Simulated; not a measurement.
# Zr2COF MXene bilayer (AB) in a perpendicular field, part 2 of 4

Aim: how the Zr2COF MXene bilayer (AB) screens a field along its normal, and what the field does to its bands. A positive field points along +c.

Plane-wave DFT, PBE-D3(BJ), built-in PAW.

So far. Step 2 (Relaxation): The lattice constant a goes from 3.289 to 3.271 Å.

### 3. Atoms held, field 0, start network

A sawtooth potential applies the field, turning back in the middle of the vacuum. With the dipole correction the typed value is the field outside the slab. The induced dipole is small, so the SCF threshold is tight.

The cell differs from the one that the last finished run ended in (c 55.644 → 30.763 Å).

input.yaml reads:

```yaml
crystal:
  lattice:
    - [3.271411969, 0.0, 0.0]
    - [-1.6357059845, 2.8331258714, 0.0]
    - [0.0, 0.0, 30.7632911095]
  atoms:
    - { symbol: F, position: [0.3333333333, 0.6666666667, 0.2925564748] }
    - { symbol: Zr, position: [0.6666666667, 0.3333333333, 0.3356697049] }
    - { symbol: C, position: [0.0, 0.0, 0.3757724734] }
    - { symbol: Zr, position: [0.3333333333, 0.6666666667, 0.4217765867] }
    - { symbol: O, position: [0.6666666667, 0.3333333333, 0.4539573051] }
    - { symbol: F, position: [0.6666666667, 0.3333333333, 0.5479247298] }
    - { symbol: Zr, position: [0.0, 0.0, 0.5894982052] }
    - { symbol: C, position: [0.3333333333, 0.6666666667, 0.6296977508] }
    - { symbol: Zr, position: [0.6666666667, 0.3333333333, 0.6761044287] }
    - { symbol: O, position: [0.0, 0.0, 0.7074435252] }
kpoints:
  mp_grid: { grid: [18, 18, 1] }
  band_path:
    path: [[0, 0, 0], [0.5, 0, 0], [0.33333333, 0.33333333, 0], [0, 0, 0]]
    npoints: 16
hamiltonian:
  xc: pbe
  dispersion: d3bj
scf:
  occupations: { method: fermi_dirac, width: 0.02585 }
  convergence: { dr2_threshold: 1.0e-10 }
efield:
  axis: 3
  dipole_correction: true
  ramp_position: 0.97
  ramp_width: 0.06
  amplitude: 0
output:
  dos: { projected: true, e_range: [-6, 5] }
  bader: true
  write_potential: true
  write_density: true
  volumetric_format: npy
  elf: true
```

The run is started by

```bash
dft run input.yaml --threads 4 --pin off --max-ram 12288MiB --backend cpu --events-out ev --progress --plain --runs-dir out
```

Numbers of over 12 decimals in the logs are rounded to 6 here.

Log:

```text
[...]
Crystal: 10 atoms, lattice volume = 285.124 Å³
Basis set: ecut = 420 eV, 5683 PW (Γ)
Bands: 51, of which v1, the nominal top of the filled ones, is band 41 counted from 1 (40 counted from 0)
Symmetry: 6 space group operations
[...]
k-points: 37 of 324 (time reversal used)
[...]
SCF iter   1: F=—  HF=-20002.593399 eV  |F-HF|=—  |Δ(HF+E_count)|=         —  Δρ=4.95e-3  dr2=6.04e-1  ethr=1.77e-3  p=-0.032 e·Å  D=-2.05e-2 V/Å  ΔV_dip=0.63 eV  dr2_dipole=3.52e-1  V_vac-E_F(+/−)=4.94/4.31 eV  ⟨swp⟩=7.5  Hψ=8423  notcnv=0  defer=19
efield: sawtooth ramp at fractional position 0.9700 (set: `efield.ramp_position`, or a place that a band, a saddle search or an elastic batch's reference lends), width 0.0600; the density the first Hamiltonian is built on has a dipole p = -0.032 e·Å; the dipole correction subtracts the counter field D = -2.05e-2 V/Å, which shifts the + side's vacuum level by +0.63 eV against the − side's; the planar-averaged density in the ramp window peaks in size at 2.2e-5 e/Å³
[...]
SCF iter   2: F=—  HF=-20002.553442 eV  |F-HF|=—  |Δ(HF+E_count)|=   4.00e-2  Δρ=2.30e-3  dr2=4.11e-2  ethr=7.36e-4  p=-0.069 e·Å  D=-4.38e-2 V/Å  ΔV_dip=1.35 eV  dr2_dipole=1.23e-2  V_vac-E_F(+/−)=5.07/3.72 eV  ⟨swp⟩=2.1  Hψ=2470  notcnv=0  defer=124
[...]
SCF iter  11: F=-20002.549076 eV  HF=-20002.549076 eV  |F-HF|=1.46e-11  |Δ(HF+E_count)|=  3.46e-10  Δρ=1.12e-7  dr2=4.52e-11  ethr=1.00e-12  p=-0.077 e·Å  D=-4.91e-2 V/Å  ΔV_dip=1.51 eV  dr2_dipole=1.06e-12  V_vac-E_F(+/−)=5.21/3.70 eV  ⟨swp⟩=13.0  Hψ=6774  notcnv=0
SCF 1 converged in 11 iterations: F = -20002.549076 eV  dr2 = 4.52e-11
[...]
NSCF: frozen V_eff on 49 k-points
efield: sawtooth ramp at fractional position 0.9700 (kept from the solve that this one continues, or follows in the run), width 0.0600; the density the first Hamiltonian is built on has a dipole p = -0.077 e·Å; the dipole correction subtracts the counter field D = -4.91e-2 V/Å, which shifts the + side's vacuum level by +1.51 eV against the − side's; the planar-averaged density in the ramp window peaks in size at 3.4e-6 e/Å³
[...]
SCF converged after 11 iterations
Free energy (F): -20002.549076 eV
[...]
Internal energy: -20002.540642 eV  (E = F + TS)
E sigma→0 (E₀):  -20002.544859 eV
Entropy (-TS):   -0.008434 eV (-0.843 meV/atom)
Fermi energy:    3.624907 eV
Dipole field:    D = -0.049114 V/Å  (p = -0.077389 e·Å, saw-weighted, corrected)
Work function:   Φ+ = 5.2066 eV   Φ− = 3.6957 eV
Levels:          The Fermi level and band energies are counted from a zero that moves with the ramp; work functions are not
[...]
--- Band table (eV; the first three rows and the last of 37) ---
  k-point 0: bands = [... 37 lower, 1.4937, 1.5254, 1.5254, 4.3684, 4.3684, 4.3817, 4.3817, 4.5904, ... 6 higher]
  k-point 1: bands = [... 37 lower, 1.4095, 1.4644, 1.4925, 4.2452, 4.2519, 4.4191, 4.4283, 4.6734, ... 6 higher]
  k-point 2: bands = [... 37 lower, 1.1549, 1.3882, 1.4077, 3.9929, 4.0148, 4.5707, 4.5722, 4.7389, ... 6 higher]
  k-point 36: bands = [... 37 lower, 0.3419, 0.4554, 0.4872, 4.4756, 4.4782, 5.2499, 5.3497, 5.5589, ... 6 higher]
--- Bader charges: 10 sites ---
  site symbol  charge [e]  shift [e]
     0      F     -0.7995     0.0003
     1     Zr      1.9145     0.0010
     2      C     -2.0652     0.0014
     3     Zr      2.1915     0.0005
     4      O     -1.2831     0.0002
     5      F     -0.7911     0.0003
     6     Zr      1.9491     0.0010
     7      C     -2.0575     0.0013
     8     Zr      2.2107     0.0004
     9      O     -1.2694     0.0003
  estimated error of the sums over rays = 7.5e-4 e
```

It took 54 s on 4 threads of Arm Neoverse V1, shared host; peak memory 1 GiB; 3.6 min of CPU time.

The column dr2 measures how far the density is from self-consistency, as an energy; F and HF (Harris–Foulkes) agree once it is small.

This step gave:

- energy at zero smearing: -20002.5449 eV
- work function, upper face: 5.207 eV
- work function, lower face: 3.696 eV
- dipole along the normal: -0.07739 e·Å
- step between the vacuum levels: 1.511 eV

Running mean over a fixed 2.7 Å (it still follows the layers) of the planar mean; the ramp of the sawtooth is left out. The electron's electrostatic potential energy less the Fermi level by z:

| z (Å) | electron's electrostatic potential energy less the Fermi level (eV) |
| --- | --- |
| 4 | 3.70 |
| 5 | 3.70 |
| 6 | 3.69 |
| 7 | 3.54 |
| 8 | 0.648 |
| 9 | -5.51 |
| 10 | -10.9 |
| 11 | -11.2 |
| 12 | -11.1 |
| 13 | -10.8 |
| 14 | -6.61 |
| 15 | 0.434 |
| 16 | 0.137 |
| 17 | -6.91 |
| 18 | -11.3 |
| 19 | -11.2 |
| 20 | -11.1 |
| 21 | -10.3 |
| 22 | -5.11 |
| 23 | 2.37 |
| 24 | 5.09 |
| 25 | 5.20 |
| 26 | 5.21 |
| 27 | 5.21 |

The density of states has structure finer than the step of the table below, so its rows give means over 0.25 eV, whole bins alone (the curve runs from -6 to 1.99 eV). Peaks (eV: height): -5.260: 12.5, -5.040: 9.25, -4.730: 17.8, -3.770: 22.6, -3.300: 14.7, -2.990: 11.6, -2.470: 11.7.

Table of density of states by energy, zero at the Fermi level; means over each step:

| energy (eV) | density of states (states/eV a cell) |
| --- | --- |
| -5.75 | 2.33 |
| -5.50 | 4.70 |
| -5.25 | 8.58 |
| -5.00 | 5.01 |
| -4.75 | 11.1 |
| -4.50 | 7.47 |
| -4.25 | 6.27 |
| -4.00 | 2.72 |
| -3.75 | 11.3 |
| -3.50 | 1.99 |
| -3.25 | 8.70 |
| -3.00 | 7.42 |
| -2.75 | 7.73 |
| -2.50 | 8.40 |
| -2.25 | 2.11 |
| -2.00 | 0.0629 |
| -1.75 | 0 |
| -1.50 | 0 |
| -1.25 | 0 |
| -1.00 | 0 |
| -0.75 | 0.185 |
| -0.50 | 3.18 |
| -0.25 | 3.03 |
| 0.00 | 3.15 |
| 0.25 | 3.71 |
| 0.50 | 2.32 |
| 0.75 | 3.73 |
| 1.00 | 2.92 |
| 1.25 | 3.23 |
| 1.50 | 3.05 |
| 1.75 | 2.42 |

Projected DOS per atom over height of the atomic layer and energy from the Fermi level. Layers: F Zr C Zr O F Zr C Zr O from below.

Ten even steps from '0' (0.00 states/eV) to '9' (3.22 states/eV), each cell a mean:
```
0200002000
0300003000
0301002000
0301003010
0201002010
0201002010
0201002010
0000000000
0000000000
0000000000
0000000000
0010000100
0251202612
0241302413
0241102411
0241302312
0010300103
0012500114
0013900139
0002500025
0002400125
0000000001
```
Columns: height of the atomic layer (Å) from 9 to 21.8 (not evenly spaced); rows upwards: energy from the Fermi level (eV) from -5.96 to 1.96.

Electronic bands along the path, in eV, zero at the Fermi level:

| point | band 37 | band 38 | band 39 | band 40 | band 41 | band 42 | band 43 | band 44 |
| --- | --- | --- | --- | --- | --- | --- | --- | --- |
| Γ | -2.13 | -2.13 | -2.10 | -2.10 | 0.74 | 0.74 | 0.76 | 0.76 |
| halfway | -2.83 | -2.78 | -2.44 | -2.43 | -0.30 | -0.26 | 1.40 | 1.48 |
| M | -3.30 | -3.28 | -2.38 | -2.37 | -0.66 | -0.60 | 2.19 | 2.22 |
| halfway | -3.38 | -3.36 | -2.73 | -2.70 | -0.07 | -0.02 | 2.14 | 2.17 |
| K | -3.32 | -3.28 | -3.17 | -3.14 | 0.85 | 0.85 | 1.62 | 1.72 |
| halfway | -2.90 | -2.87 | -2.74 | -2.71 | 0.30 | 0.37 | 0.47 | 0.50 |
| Γ | -2.13 | -2.13 | -2.10 | -2.10 | 0.74 | 0.74 | 0.76 | 0.76 |

Electrostatic potential energy in the ca plane at fractional y = 0.333, with atoms of Zr and O and F within 0.2 Å of it. With pseudopotentials it is smooth inside the atoms' cores, unlike the true potential.

Ten even steps from '0' (-45 eV) to '9' (8 eV), each cell a mean:
```
99999999999999999875335889888888999999888888
99999999999999999851001689999622699996226888
99999999999999999840000589999400499994004899
99999999999999999861001689998633799997326888
99999999999999999876446899888888999999888878
99999999999999999988888898876789999999987767
99999999999999999998889988765689999999987656
99999999999999999988778898876789999999988767
```
Columns run along c (16.0 Å, from fractional 0.10 to 0.62 of the cell; values clipped at the 3rd and 97th percentile), rows up along a (3.3 Å). Atoms in or near the plane, at fractional coordinates: Zr at (0.34, 0.67), O at (0.45, 0.67), F at (0.55, 0.67).

Valence density in the ca plane at fractional y = 0.333, with atoms of Zr and O and F within 0.2 Å of it. It is the smooth field of the valence electrons, not physical close to the nuclei.

Ten steps, logarithmic in the rise over the least value, from '0' (0 e/Å³) to '9' (11 e/Å³), each cell a mean:
```
00000000011245543222234443100134432222223555
00000000001477763211236775201368852111225777
00000000002577774211247886311379963111125777
00000000001467763221236775200268752112225777
00000000011245543222233442100124432222223455
00000000122222233333333211000001123333332222
00000000122212233333443110000000124443332222
00000000122222233333333211000011123333332222
```
Columns run along c (16.0 Å, from fractional 0.18 to 0.70 of the cell), rows up along a (3.3 Å). Atoms in or near the plane, at fractional coordinates: Zr at (0.34, 0.67), O at (0.45, 0.67), F at (0.55, 0.67), Zr at (0.68, 0.67).

ELF in the ca plane at fractional y = 0.333, with atoms of Zr and O and F within 0.2 Å of it. It is the smooth field of the valence electrons, not physical close to the nuclei.

Ten even steps from '0' (0.00) to '9' (0.82), each cell a mean:
```
63353113689730147862112442367521210000000000
87222137989950289896212322787971000000000000
78212148858950299688312212862882000000000000
86222127989950279996112322798961000000000000
53453112578620047752112453256422210000000000
35774232122200001111332577411246531000000000
57874244100000000002443588521477642000000000
25774222123200012211332576311245531000000000
```
Columns run along c (16.0 Å, from fractional 0.35 to 0.87 of the cell), rows up along a (3.3 Å). Atoms in or near the plane, at fractional coordinates: O at (0.45, 0.67), F at (0.55, 0.67), Zr at (0.68, 0.67).

The work function of the upper face is 5.21 eV.

### 4. Atoms held, field 0.1 V/Å

input.yaml: that of step 3 with these lines changed.

```diff
@@ -30,8 +30,6 @@
   dipole_correction: true
-  ramp_position: 0.97
-  ramp_width: 0.06
-  amplitude: 0
+  ramp_position: 0.9508
+  ramp_width: 0.1055
+  amplitude: 0.1
 output:
-  dos: { projected: true, e_range: [-6, 5] }
-  bader: true
   write_potential: true
@@ -39,2 +37 @@
   volumetric_format: npy
-  elf: true
```

Log:

```text
[...]
Crystal: 10 atoms, lattice volume = 285.124 Å³
Basis set: ecut = 420 eV, 5683 PW (Γ)
Bands: 51, of which v1, the nominal top of the filled ones, is band 41 counted from 1 (40 counted from 0)
Symmetry: 6 space group operations
[...]
k-points: 37 of 324 (time reversal used)
[...]
k-point 0: bands = [... 37 lower, 1.4909, 1.5247, 1.5247, 4.3677, 4.3677, 4.3789, 4.3789, 4.5831, ... 6 higher]
  k-point 1: bands = [... 37 lower, 1.4092, 1.4618, 1.4918, 4.2406, 4.2511, 4.4183, 4.4254, 4.6686, ... 6 higher]
  k-point 2: bands = [... 37 lower, 1.1559, 1.3859, 1.4071, 3.9881, 4.0145, 4.5686, 4.5700, 4.7353, ... 6 higher]
  k-point 36: bands = [... 37 lower, 0.3401, 0.4545, 0.4972, 4.4686, 4.4773, 5.2453, 5.3487, 5.5560, ... 6 higher]
[key lines of the parts left out:]
SCF converged after 14 iterations
Free energy (F): -20002.544771 eV
Fermi energy:    3.623319 eV
Dipole field:    D = -0.005529 V/Å  (p = -0.008712 e·Å, saw-weighted, corrected)
```

Wall time 40 s (4 threads); peak memory 0.97 GiB.

The dipole is -0.00871 e·Å, 0.0687 e·Å from its value without field.

### 5. Single point, field -0.1 V/Å

input.yaml: that of step 4 with these lines changed.

```diff
@@ -32,3 +32,3 @@
   ramp_width: 0.1055
-  amplitude: 0.1
+  amplitude: -0.1
 output:
```

Log:

```text
[...]
Crystal: 10 atoms, lattice volume = 285.124 Å³
Basis set: ecut = 420 eV, 5683 PW (Γ)
Bands: 51, of which v1, the nominal top of the filled ones, is band 41 counted from 1 (40 counted from 0)
Symmetry: 6 space group operations
[...]
k-points: 37 of 324 (time reversal used)
[...]
k-point 0: bands = [... 37 lower, 1.4854, 1.5150, 1.5150, 4.3581, 4.3581, 4.3733, 4.3733, 4.5856, ... 6 higher]
  k-point 1: bands = [... 37 lower, 1.3987, 1.4559, 1.4820, 4.2380, 4.2420, 4.4089, 4.4200, 4.6666, ... 6 higher]
  k-point 2: bands = [... 37 lower, 1.1430, 1.3793, 1.3973, 3.9864, 4.0041, 4.5607, 4.5641, 4.7311, ... 6 higher]
  k-point 36: bands = [... 37 lower, 0.3325, 0.4450, 0.4664, 4.4679, 4.4716, 5.2433, 5.3396, 5.5507, ... 6 higher]
[key lines of the parts left out:]
SCF converged after 14 iterations
Free energy (F): -20002.560249 eV
Fermi energy:    3.615373 eV
Dipole field:    D = -0.092706 V/Å  (p = -0.146076 e·Å, saw-weighted, corrected)
```

Run time: 39 s. Hardware: 4 threads; peak memory 0.97 GiB.

The dipole is -0.146 e·Å, -0.0687 e·Å from its value without field.

### 6. Single point, field 0.2 V/Å

input.yaml: that of step 5 with these lines changed.

```diff
@@ -32,3 +32,3 @@
   ramp_width: 0.1055
-  amplitude: -0.1
+  amplitude: 0.2
 output:
```

Log:

```text
[...]
Crystal: 10 atoms, lattice volume = 285.124 Å³
Basis set: ecut = 420 eV, 5683 PW (Γ)
Bands: 51, of which v1, the nominal top of the filled ones, is band 41 counted from 1 (40 counted from 0)
Symmetry: 6 space group operations
[...]
k-points: 37 of 324 (time reversal used)
[...]
k-point 0: bands = [... 37 lower, 1.4931, 1.5290, 1.5290, 4.3719, 4.3719, 4.3811, 4.3811, 4.5795, ... 6 higher]
  k-point 1: bands = [... 37 lower, 1.4140, 1.4641, 1.4962, 4.2406, 4.2554, 4.4224, 4.4275, 4.6683, ... 6 higher]
  k-point 2: bands = [... 37 lower, 1.1619, 1.3886, 1.4115, 3.9880, 4.0192, 4.5706, 4.5738, 4.7365, ... 6 higher]
  k-point 36: bands = [... 37 lower, 0.3433, 0.4587, 0.5122, 4.4665, 4.4814, 5.2456, 5.3526, 5.5581, ... 6 higher]
[key lines of the parts left out:]
SCF converged after 14 iterations
Free energy (F): -20002.547333 eV
Fermi energy:    3.626687 eV
Dipole field:    D = 0.038057 V/Å  (p = 0.059967 e·Å, saw-weighted, corrected)
```

Elapsed: 42 s, on 4 threads; peak memory 0.97 GiB; 2.7 min of CPU time.

The dipole is 0.0600 e·Å, 0.137 e·Å from its value without field.

### 7. Single point, field -0.2 V/Å

input.yaml: that of step 6 with these lines changed.

```diff
@@ -32,3 +32,3 @@
   ramp_width: 0.1055
-  amplitude: 0.2
+  amplitude: -0.2
 output:
```

Log:

```text
[...]
Crystal: 10 atoms, lattice volume = 285.124 Å³
Basis set: ecut = 420 eV, 5683 PW (Γ)
Bands: 51, of which v1, the nominal top of the filled ones, is band 41 counted from 1 (40 counted from 0)
Symmetry: 6 space group operations
[...]
k-points: 37 of 324 (time reversal used)
[...]
k-point 0: bands = [... 37 lower, 1.4820, 1.5096, 1.5096, 4.3527, 4.3527, 4.3698, 4.3698, 4.5846, ... 6 higher]
  k-point 1: bands = [... 37 lower, 1.3929, 1.4523, 1.4766, 4.2342, 4.2385, 4.4036, 4.4168, 4.6641, ... 6 higher]
  k-point 2: bands = [... 37 lower, 1.1362, 1.3753, 1.3918, 3.9846, 3.9984, 4.5557, 4.5611, 4.7280, ... 6 higher]
  k-point 36: bands = [... 37 lower, 0.3281, 0.4396, 0.4506, 4.4627, 4.4724, 5.2417, 5.3344, 5.5474, ... 6 higher]
[key lines of the parts left out:]
SCF converged after 14 iterations
Free energy (F): -20002.578291 eV
Fermi energy:    3.610815 eV
Dipole field:    D = -0.136305 V/Å  (p = -0.214774 e·Å, saw-weighted, corrected)
```

The job ended after 40 s (4 threads; peak memory 0.97 GiB).

The dipole is -0.215 e·Å, -0.137 e·Å from its value without field.

### 8. Single point, field 0.35 V/Å

input.yaml: that of step 7 with these lines changed.

```diff
@@ -30,6 +30,8 @@
   dipole_correction: true
-  ramp_position: 0.9508
-  ramp_width: 0.1055
-  amplitude: -0.2
+  ramp_position: 0.9317
+  ramp_width: 0.1435
+  amplitude: 0.35
 output:
+  dos: { projected: true, e_range: [-6, 5] }
+  bader: true
   write_potential: true
@@ -37 +39,2 @@
   volumetric_format: npy
+  elf: true
```

Log:

```text
[...]
Crystal: 10 atoms, lattice volume = 285.124 Å³
Basis set: ecut = 420 eV, 5683 PW (Γ)
Bands: 51, of which v1, the nominal top of the filled ones, is band 41 counted from 1 (40 counted from 0)
Symmetry: 6 space group operations
[...]
k-points: 37 of 324 (time reversal used)
[...]
--- Bader charges: 10 sites ---
  site symbol  charge [e]  shift [e]
     0      F     -0.8066     0.0003
     1     Zr      1.9028     0.0010
     2      C     -2.0645     0.0014
     3     Zr      2.1917     0.0005
     4      O     -1.2834     0.0002
     5      F     -0.7909     0.0003
     6     Zr      1.9501     0.0010
     7      C     -2.0564     0.0013
     8     Zr      2.2157     0.0004
     9      O     -1.2584     0.0003
  estimated error of the sums over rays = 7.6e-4 e
[key lines of the parts left out:]
SCF converged after 15 iterations
Free energy (F): -20002.564054 eV
Fermi energy:    3.631714 eV
Dipole field:    D = 0.103432 V/Å  (p = 0.162978 e·Å, saw-weighted, corrected)
```

Run time: 62 s. Hardware: 4 threads; peak memory 1 GiB.

The dipole is 0.163 e·Å, 0.240 e·Å from its value without field.

(Continued in part 3 of 4.)

[Logs are printed without paths, hosts, clocks, repeated set-up lines and the standing remarks that a program may print on its own settings, such as how far it seeks lower states.]

[Hosts, paths, dates, database ids (printed as entryN), source tags and the programs' standing remarks are cut or masked in the printed files.]

[Maps of the electrostatic potential energy from the program leave out the sawtooth potential of an applied field or a dipole correction, so their vacuum need not be flat; planar profiles and work functions include it.]

[The density of states shown here was stored with 400 of the rows of the run's finer table, so its peaks can read low, often by over a quarter, or be missed, and its means over a window can be off by a tenth or more.]
